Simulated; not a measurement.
## H-type WSSe bilayer (3R stacking) in a perpendicular field

What dipole does a perpendicular field induce in the H-type WSSe bilayer (3R stacking), and does the gap follow? A positive field points along +c.

Method: plane-wave DFT, PBE-D4, built-in PAW (set soft_1); PAW set soft_1, in the first sound run; inputs show where later runs differ.

Report form: the programs' logs are mostly left out.

### Step 1. The structure

The cell holds 6 atoms: 2 Se, 2 W and 2 S. Its edges and angles: a = 3.250 Å, b = 3.250 Å, c = 51.560 Å, α = 90.0°, β = 90.0°, γ = 120.0°. Regions: layer 1: 2H-WSSe, 3 atoms (1 Se, 1 W and 1 S); layer 2: 2H-WSSe, 3 atoms (1 Se, 1 W and 1 S). Vacuum lies along c.

### Step 2. Relaxing the slab

The starting cell is a guess, so the in-plane lattice and the atoms are relaxed first, with the slab cut off from its images along the normal.

File input.yaml:

```yaml
crystal:
  lattice:
    - [3.25, 0.0, 0.0]
    - [-1.625, 2.8145825623, 0.0]
    - [0.0, 0.0, 51.5596256159]
  atoms:
    - { symbol: Se, position: [0.3333333333, 0.6666666667, 0.400507175] }
    - { symbol: W, position: [0.0, 0.0, 0.4375656275] }
    - { symbol: S, position: [0.3333333333, 0.6666666667, 0.4704225936] }
    - { symbol: Se, position: [0.6666666667, 0.3333333333, 0.5295774064] }
    - { symbol: W, position: [0.3333333333, 0.6666666667, 0.5666358588] }
    - { symbol: S, position: [0.6666666667, 0.3333333333, 0.599492825] }
  periodic: [true, true, false]
kpoints:
  mp_grid: { grid: [12, 12, 1] }
hamiltonian:
  xc: pbe
  dispersion: d4
  pseudopotentials: { kind: paw, paw: { folder: soft_1 } }
scf:
  occupations: { method: fermi_dirac, width: 0.05 }
  convergence: { dr2_threshold: 1.0e-09 }
relax:
  f_tol: 0.004
  max_steps: 90
  cell: {}
output:
  write_potential: true
  write_density: true
  volumetric_format: npy
```

The run is started by

```
$ dft run input.yaml --threads 4 --pin off --max-ram 6144MiB --backend cpu --events-out ev --progress --plain --runs-dir out
```

Elapsed: 74 s, on 4 threads of Arm Neoverse V2, shared host; peak memory 0.97 GiB.

Relaxation path:

```csv
step,energy less that of the first step (eV),largest force component (eV/Å),volume (Å³)
1,0.0000,2.7106,471.64
2,-1.0240,0.9150,464.96
3,-1.0803,0.0641,461.13
4,-1.0803,0.0340,463.06
5,-1.0824,0.0072,462.90
6,-1.0825,0.0039,462.59
7*,-1.0819,0.0038,462.59
```

Relaxation steps marked * repeat the geometry before them on a plane-wave basis chosen anew for their cell, so energy and pressure can jump there.

The run keeps the 6 symmetry operations that it works with, so distortions that break them were not tested.

```
cell as run  before  after  change
      a (Å)   3.250  3.219  -1.0 %
      b (Å)   3.250  3.219  -1.0 %
```

The atoms that moved most (Å, along periodic axes as changes of fractional coordinates times the final cell, across vacuum about the mean position):

```csv
atom,dx,dy,dz,length
Se1,0.000,0.000,0.397,0.397
S6,0.000,0.000,-0.383,0.383
W5,0.000,0.000,-0.232,0.232
W2,0.000,0.000,0.205,0.205
S3,0.000,0.000,0.051,0.051
Se4,0.000,0.000,-0.038,0.038
```

Final coordinates:

```xyz
6
Lattice="3.2187 0.0000 0.0000 -1.6093 2.7875 0.0000 0.0000 0.0000 51.5596" Properties=species:S:1:pos:R:3
Se    0.0000    1.8583   21.0472
W     0.0000    0.0000   22.7660
S     0.0000    1.8583   24.3056
Se    1.6093    0.9292   27.2666
W     0.0000    1.8583   28.9838
S     1.6093    0.9292   30.5263
```

The lattice constant a goes from 3.250 to 3.219 Å.

### Step 3. Atoms held, field 0

A sawtooth potential applies the field, turning back in the middle of the vacuum. With the dipole correction the typed value is the field outside the slab. The induced dipole is small, so the SCF threshold is tight.

The cell differs from the one that the last finished run ended in (c 51.560 → 27.479 Å).

File input.yaml:

```yaml
crystal:
  lattice:
    - [3.2186729926, 0.0, 0.0]
    - [-1.6093364963, 2.787452578, 0.0]
    - [0.0, 0.0, 27.4790634181]
  atoms:
    - { symbol: Se, position: [0.3333333333, 0.6666666667, 0.3275220797] }
    - { symbol: W, position: [0.0, 0.0, 0.3900730178] }
    - { symbol: S, position: [0.3333333333, 0.6666666667, 0.4460990153] }
    - { symbol: Se, position: [0.6666666667, 0.3333333333, 0.553855162] }
    - { symbol: W, position: [0.3333333333, 0.6666666667, 0.6163449316] }
    - { symbol: S, position: [0.6666666667, 0.3333333333, 0.6724779203] }
kpoints:
  mp_grid: { grid: [18, 18, 1] }
  band_path:
    path: [[0, 0, 0], [0.5, 0, 0], [0.33333333, 0.33333333, 0], [0, 0, 0]]
    npoints: 16
hamiltonian:
  xc: pbe
  dispersion: d4
  pseudopotentials: { kind: paw, paw: { folder: soft_1 } }
scf:
  occupations: { method: fermi_dirac, width: 0.02585 }
  convergence: { dr2_threshold: 1.0e-10 }
efield:
  axis: 3
  dipole_correction: true
  ramp_position: 0.97
  ramp_width: 0.06
  amplitude: 0
output:
  dos: { projected: true, e_range: [-6, 5] }
  bader: true
  write_potential: true
  write_density: true
  volumetric_format: npy
  elf: true
```

It took 29 s on 4 threads; peak memory 0.82 GiB.

Numbers from this step:

* gap on the k-mesh: 1.072 eV
* dipole along the normal: -0.06485 e·Å
* gap along the path: 1.072 eV
* smallest direct gap along the path: 1.251 eV
* step between the vacuum levels: 1.308 eV
* ionisation energy, upper face: 5.632 eV
* electron affinity, upper face: 4.560 eV
* ionisation energy, lower face: 4.324 eV
* gap, the smaller of path and mesh: 1.072 eV

Running mean over a fixed 2.7 Å (it still follows the layers) of the planar mean; the ramp of the sawtooth is left out. The electron's electrostatic potential energy less the Fermi level by z:

z (Å), electron's electrostatic potential energy less the Fermi level (eV) and a bar from the least value:
```
        4        3.8 ############################
        5        3.8 ############################
        6        3.8 ###########################
        7        2.8 ##########################
        8       -0.4 ####################
        9       -4.7 ############
       10       -9.5 ###
       11      -10.9 
       12       -8.1 #####
       13       -2.6 ###############
       14       -0.6 ###################
       15       -3.0 ###############
       16       -8.4 #####
       17      -10.1 ##
       18       -8.9 ####
       19       -2.5 ################
       20        2.4 #########################
       21        5.0 ##############################
       22        5.1 ##############################
       23        5.1 ##############################
       24        5.1 ##############################
```

The density of states has structure finer than the step of the table below, so its rows give means over 0.2 eV, whole bins alone (the curve runs from -6 to 2.24 eV). Peaks (eV: height): -5.42: 14.7, -4.95: 13.0, -4.59: 8.90, -4.07: 9.69, 1.44: 9.97, 1.88: 10.2, 2.05: 10.2.

Density of states against energy, zero at the Fermi level of the run, which the smearing sets inside the gap; means over each step:

```
energy (eV)  density of states (states/eV a cell)
       -5.8                                  4.26
       -5.6                                  2.53
       -5.4                                  5.53
       -5.2                                  2.48
       -5.0                                  6.75
       -4.8                                  4.25
       -4.6                                  5.39
       -4.4                                  4.27
       -4.2                                  3.76
       -4.0                                  6.33
       -3.8                                  4.94
       -3.6                                  2.74
       -3.4                                  5.55
       -3.2                                  5.37
       -3.0                                  4.99
       -2.8                                  5.92
       -2.6                                  5.04
       -2.4                                  4.46
       -2.2                                  4.08
       -2.0                                  4.78
       -1.8                                  3.61
       -1.6                                  3.15
       -1.4                                  4.28
       -1.2                                  3.30
       -1.0                                  1.56
       -0.8                                 0.964
       -0.6                                 0.370
       -0.4                                1.6e-5
       -0.2                                     0
        0.0                                     0
        0.2                                     0
        0.4                                     0
        0.6                                  1.17
        0.8                                  2.97
        1.0                                  2.55
        1.2                                  3.81
        1.4                                  6.70
        1.6                                  5.69
        1.8                                  6.39
        2.0                                  7.60
```

Projected DOS per atom over height of the atomic layer and energy from the Fermi level. Layers: Se W S Se W S from below.

Values in states/eV, 22 rows by 6 columns, each cell a mean:
```
0.48 1.55 0.51 0.69 2.81 0.75
0.48 2.41 0.67 0.43 1.55 0.29
0.69 2.48 0.48 0.40 1.11 0.20
0.56 1.57 0.24 0.06 0.14 0.02
0.27 0.61 0.11 0.03 0.06 0.01
0.00 0.00 0.00 0.00 0.00 0.00
0.00 0.00 0.00 0.00 0.00 0.00
0.00 0.02 0.02 0.03 0.15 0.03
0.00 0.02 0.02 0.16 0.88 0.20
0.06 0.51 0.18 0.49 1.78 0.74
0.31 1.23 0.41 0.33 0.56 0.34
0.33 1.30 0.46 1.05 0.81 0.52
0.75 0.65 0.41 1.19 0.83 0.87
1.25 0.96 0.59 1.25 0.63 1.01
1.34 0.74 1.11 0.53 0.88 0.83
0.69 0.55 0.66 0.46 0.71 0.68
0.57 0.81 0.77 0.92 1.13 1.35
0.59 0.94 0.86 0.50 0.47 0.57
0.90 0.85 1.18 0.57 0.68 0.77
0.52 0.50 0.47 1.01 1.02 1.24
0.88 0.97 1.05 0.40 0.33 0.34
0.75 0.65 0.85 0.67 0.66 0.81
```
Columns: height of the atomic layer (Å) from 9 to 18.5 (not evenly spaced); rows upwards: energy from the Fermi level (eV) from -5.96 to 2.23.

Electronic bands along the path, in eV, zero at the Fermi level of the run, which the smearing sets inside the gap:

| point | band 33 | band 34 | band 35 | band 36 | band 37 | band 38 | band 39 | band 40 |
| --- | --- | --- | --- | --- | --- | --- | --- | --- |
| Γ | -1.87 | -1.87 | -1.19 | -0.51 | 1.73 | 1.73 | 2.00 | 2.00 |
| halfway | -2.42 | -2.20 | -1.97 | -1.49 | 0.81 | 1.31 | 1.46 | 1.90 |
| M | -2.19 | -2.15 | -1.61 | -1.58 | 1.53 | 1.82 | 2.11 | 2.30 |
| halfway | -3.32 | -2.86 | -1.57 | -1.01 | 1.20 | 1.77 | 2.10 | 2.37 |
| K | -3.49 | -3.07 | -1.21 | -0.65 | 0.60 | 1.18 | 1.79 | 2.34 |
| halfway | -2.61 | -2.09 | -1.93 | -1.36 | 0.56 | 1.14 | 1.43 | 1.81 |
| Γ | -1.87 | -1.87 | -1.19 | -0.51 | 1.73 | 1.73 | 2.00 | 2.00 |

ELF in the ca plane at fractional y = 0.667, with atoms of Se and S and W within 0.2 Å of it. It is the smooth field of the valence electrons, not physical close to the nuclei.

Values, 5 rows by 16 columns, each cell a mean:
```
0.00 0.00 0.00 0.00 0.00 0.02 0.15 0.30 0.22 0.24 0.26 0.09 0.44 0.71 0.51 0.34
0.00 0.00 0.00 0.00 0.01 0.16 0.51 0.60 0.30 0.29 0.61 0.35 0.30 0.64 0.41 0.29
0.00 0.00 0.00 0.00 0.06 0.55 0.83 0.52 0.46 0.47 0.54 0.80 0.10 0.29 0.41 0.57
0.00 0.00 0.00 0.00 0.08 0.62 0.83 0.35 0.45 0.48 0.30 0.85 0.09 0.19 0.45 0.50
0.00 0.00 0.00 0.00 0.02 0.32 0.73 0.70 0.39 0.37 0.75 0.57 0.19 0.53 0.36 0.40
```
Columns run along c (16.0 Å, from fractional 0.07 to 0.65 of the cell), rows up along a (3.2 Å). Atoms in or near the plane, at fractional coordinates: Se at (0.33, 0.33), S at (0.45, 0.33), W at (0.62, 0.33).

Valence density in the ca plane at fractional y = 0.667, with atoms of Se and S and W within 0.2 Å of it. It is the smooth field of the valence electrons, not physical close to the nuclei.

Ten steps, logarithmic in the rise over the least value, from '0' (0 e/Å³) to '9' (32 e/Å³), each cell a mean:
```
00000000000000011112221110000001221111111211
00000000000000001112221110000011221111111221
00000000000000112111111121100001111122211111
00000000000001344221112232210000111245431110
00000000000012698421112322310000011356642100
00000000000012699421112322320000011356642100
00000000000012355321112333210000111245531100
00000000000001122211111222100001111122211111
```
Columns run along c (16.0 Å, from fractional 0.13 to 0.71 of the cell), rows up along a (3.2 Å). Atoms in or near the plane, at fractional coordinates: Se at (0.33, 0.33), S at (0.45, 0.33), W at (0.62, 0.33).

Electrostatic potential energy in the ca plane at fractional y = 0.667, with atoms of Se and S and W within 0.2 Å of it. With pseudopotentials it is smooth inside the atoms' cores, unlike the true potential.

Ten even steps from '0' (-41 eV) to '9' (8 eV), each cell a mean:
```
99999999999999999999988655789999999876788888
99999999999999999999988655689999999876788888
99999999999999999987778777788889999987887667
99999999999999999865557888862258999999873112
99999999999999999758965888720116999999850000
99999999999999999769965888710106999999850000
99999999999999999855656888851147999999862001
99999999999999999987678777787789999988887556
```
Columns run along c (16.0 Å, from fractional 0.07 to 0.65 of the cell; values clipped at the 3rd and 97th percentile), rows up along a (3.2 Å). Atoms in or near the plane, at fractional coordinates: Se at (0.33, 0.33), S at (0.45, 0.33), W at (0.62, 0.33).

The gap is 1.07 eV, with the valence edge 5.63 eV and the conduction edge 4.56 eV under the upper vacuum level. Spin-orbit coupling, left out in this run, matters for the bands of elements this heavy.

### Step 4. Single point, field 0.05 V/Å

Changes to input.yaml since step 3:

```diff
@@ -29,6 +29,4 @@
   ramp_width: 0.06
-  amplitude: 0
+  amplitude: 0.05
 output:
-  dos: { projected: true, e_range: [-6, 5] }
-  bader: true
   write_potential: true
@@ -36,2 +34 @@
   volumetric_format: npy
-  elf: true
```

Run time: 18 s. Hardware: 4 threads; peak memory 0.78 GiB.

The dipole is -0.0382 e·Å, 0.0267 e·Å from its value without field, and the gap 1.042 eV.

### Step 5. Atoms held, field -0.05 V/Å

Changes to input.yaml since step 4:

```diff
@@ -29,3 +29,3 @@
   ramp_width: 0.06
-  amplitude: 0.05
+  amplitude: -0.05
 output:
```

Elapsed: 18 s, on 4 threads; peak memory 0.78 GiB.

The dipole is -0.0915 e·Å, -0.0267 e·Å from its value without field, and the gap 1.101 eV.

### Step 6. Single point, field 0.1 V/Å

Changes to input.yaml since step 5:

```diff
@@ -27,5 +27,5 @@
   dipole_correction: true
-  ramp_position: 0.97
-  ramp_width: 0.06
-  amplitude: -0.05
+  ramp_position: 0.9545
+  ramp_width: 0.0855
+  amplitude: 0.1
 output:
```

The job ended after 18 s (4 threads; peak memory 0.78 GiB; 69 s of CPU time).

The dipole is -0.0115 e·Å, 0.0533 e·Å from its value without field, and the gap 1.010 eV.

### Step 7. Single point, field 0.2 V/Å

Changes to input.yaml since step 6:

```diff
@@ -29,3 +29,3 @@
   ramp_width: 0.0855
-  amplitude: 0.1
+  amplitude: 0.2
 output:
```

The job ended after 18 s (4 threads; peak memory 0.78 GiB; 71 s of CPU time).

The dipole is 0.0419 e·Å, 0.107 e·Å from its value without field, and the gap 0.943 eV.

### Step 8. Atoms held, field 0.3 V/Å

Changes to input.yaml since step 7:

```diff
@@ -27,6 +27,8 @@
   dipole_correction: true
-  ramp_position: 0.9545
-  ramp_width: 0.0855
-  amplitude: 0.2
+  ramp_position: 0.9519
+  ramp_width: 0.0907
+  amplitude: 0.3
 output:
+  dos: { projected: true, e_range: [-6, 5] }
+  bader: true
   write_potential: true
@@ -34 +36,2 @@
   volumetric_format: npy
+  elf: true
```

Elapsed: 28 s, on 4 threads; peak memory 0.8 GiB; 1.8 min of CPU time.

The dipole is 0.0953 e·Å, 0.160 e·Å from its value without field, and the gap 0.873 eV.

### Step 9. Response, atoms held

This step: plane-wave DFT, PBE-D4, built-in PAW (set soft_1); response to a field along the normal, atoms held; PAW set soft_1.

The dipoles give the slope, and the difference of two potentials shows where the field is screened.

This step gave:

```yaml
equivalent_conductor_thickness_p_eps_0ae: 10.76 Å
distance_between_the_outer_atoms: 9.479 Å
```

Dipole of the cell against applied field:

```csv
applied field (V/Å),dipole of the cell (e·Å)
-0.050,-0.0915
0.000,-0.0648
0.050,-0.0382
0.100,-0.0115
0.200,0.0419
0.300,0.0953
```

Local field over the applied field, running mean. From the potentials at -0.05 and 0.05 V/Å; running mean over 2.5 Å. Table of local field over applied field by z:

```csv
z (Å),local field over applied field
4.5,0.998
5.0,0.995
5.5,0.985
6.0,0.960
6.5,0.900
7.0,0.783
7.5,0.621
8.0,0.444
8.5,0.272
9.0,0.138
9.5,0.0702
10.0,0.0444
10.5,0.0354
11.0,0.0440
11.5,0.0633
12.0,0.101
12.5,0.169
13.0,0.235
13.5,0.265
14.0,0.258
14.5,0.213
15.0,0.137
15.5,0.0764
16.0,0.0489
16.5,0.0383
17.0,0.0394
17.5,0.0585
18.0,0.0947
18.5,0.183
19.0,0.329
19.5,0.505
20.0,0.677
20.5,0.828
21.0,0.926
21.5,0.972
22.0,0.990
22.5,0.997
23.0,0.999
```

Electrons, planar mean, per unit field. The induced electron density by z:

```csv
z (Å),induced electron density (e/Å³ per V/Å)
5,2.2e-5
6,1.9e-4
7,0.00127
8,0.00356
9,8.6e-4
10,-8.1e-4
11,3.3e-4
12,-7.4e-4
13,-0.00200
14,0.00146
15,8.5e-4
16,-3.3e-4
17,1.9e-4
18,-4.3e-4
19,-0.00216
20,-0.00222
21,-3.6e-4
22,-4.3e-5
23,-4.5e-6
```

The smaller of the gaps on the path and on the k-mesh, counted as 0 under 0.03 eV. Table of gap by applied field:

```csv
applied field (V/Å),gap (eV)
-0.050,1.10
0.000,1.07
0.050,1.04
0.100,1.01
0.200,0.943
0.300,0.873
```

By hand: between -0.05 and 0.05 V/Å the dipole changes by 0.05332 e·Å, a slope of 0.5332 e·Å²/V. A perfect conductor of thickness t has p = ε₀AEt, so t = 180.95 × 0.5332 / 8.972 = 10.75 Å (e/ε₀ = 180.95 V·Å, A in Å²).

The induced dipole is that of a conductor 10.76 Å thick.

### Step 10. Same geometry, cutoff 420 eV, functional LDA

This step: plane-wave DFT, LDA, built-in PAW (set soft_1); PAW set soft_1.

The geometry is kept and the functional is LDA; other changes against the main runs: SCF threshold 1.0e-10 → 1.0e-09 eV, k-mesh 18×18×1 → 6×6×1 and no dispersion term, which doesn't act on the electrons.

File input.yaml:

```yaml
crystal:
  lattice:
    - [3.2186729926, 0.0, 0.0]
    - [-1.6093364963, 2.787452578, 0.0]
    - [0.0, 0.0, 27.4790634181]
  atoms:
    - { symbol: Se, position: [0.3333333333, 0.6666666667, 0.3275220797] }
    - { symbol: W, position: [0.0, 0.0, 0.3900730178] }
    - { symbol: S, position: [0.3333333333, 0.6666666667, 0.4460990153] }
    - { symbol: Se, position: [0.6666666667, 0.3333333333, 0.553855162] }
    - { symbol: W, position: [0.3333333333, 0.6666666667, 0.6163449316] }
    - { symbol: S, position: [0.6666666667, 0.3333333333, 0.6724779203] }
kpoints:
  mp_grid: { grid: [6, 6, 1] }
hamiltonian:
  xc: lda
  pseudopotentials: { kind: paw, paw: { folder: soft_1 }, xc_functional: pbe }
scf:
  occupations: { method: fermi_dirac, width: 0.02585 }
  convergence: { dr2_threshold: 1.0e-09 }
efield:
  axis: 3
  dipole_correction: true
  ramp_position: 0.9545
  ramp_width: 0.0855
  amplitude: 0.1
output:
  write_potential: true
  write_density: true
  volumetric_format: npy
```

It took 2.6 s on 4 threads; peak memory 0.54 GiB; 9.5 s of CPU time.

This step gave:

| Property | Result |
| --- | --- |
| dipole along the normal | -0.007324 e·Å |

The dipole is -0.00732 e·Å.

### Step 11. Same geometry, cutoff 420 eV, functional LDA (run 2)

The same run in the opposite field.

Changes to input.yaml since step 10:

```diff
@@ -25,3 +25,3 @@
   ramp_width: 0.0855
-  amplitude: 0.1
+  amplitude: -0.1
 output:
```

Wall time 2.6 s (4 threads); peak memory 0.54 GiB; 9.4 s of CPU time.

The dipole is -0.114 e·Å.

### Step 12. Response at this level

This step: plane-wave DFT, LDA, built-in PAW (set soft_1); response to a field along the normal, atoms held; PAW set soft_1.

The two signs of the field give the slope at this level.

This step gave:

```
equivalent conductor thickness p/(ε₀AE) : 10.80 Å
```

The induced dipole is that of a conductor 10.80 Å thick.

(Part 1 of 2 ends here.)

[Logs are printed without paths, hosts, clocks, repeated set-up lines and the standing remarks that a program may print on its own settings, such as how far it seeks lower states.]

[Hosts, paths, dates, database ids (printed as entryN), source tags and the programs' standing remarks are cut or masked in the printed files.]

[Maps of the electrostatic potential energy from the program leave out the sawtooth potential of an applied field or a dipole correction, so their vacuum need not be flat; planar profiles and work functions include it.]
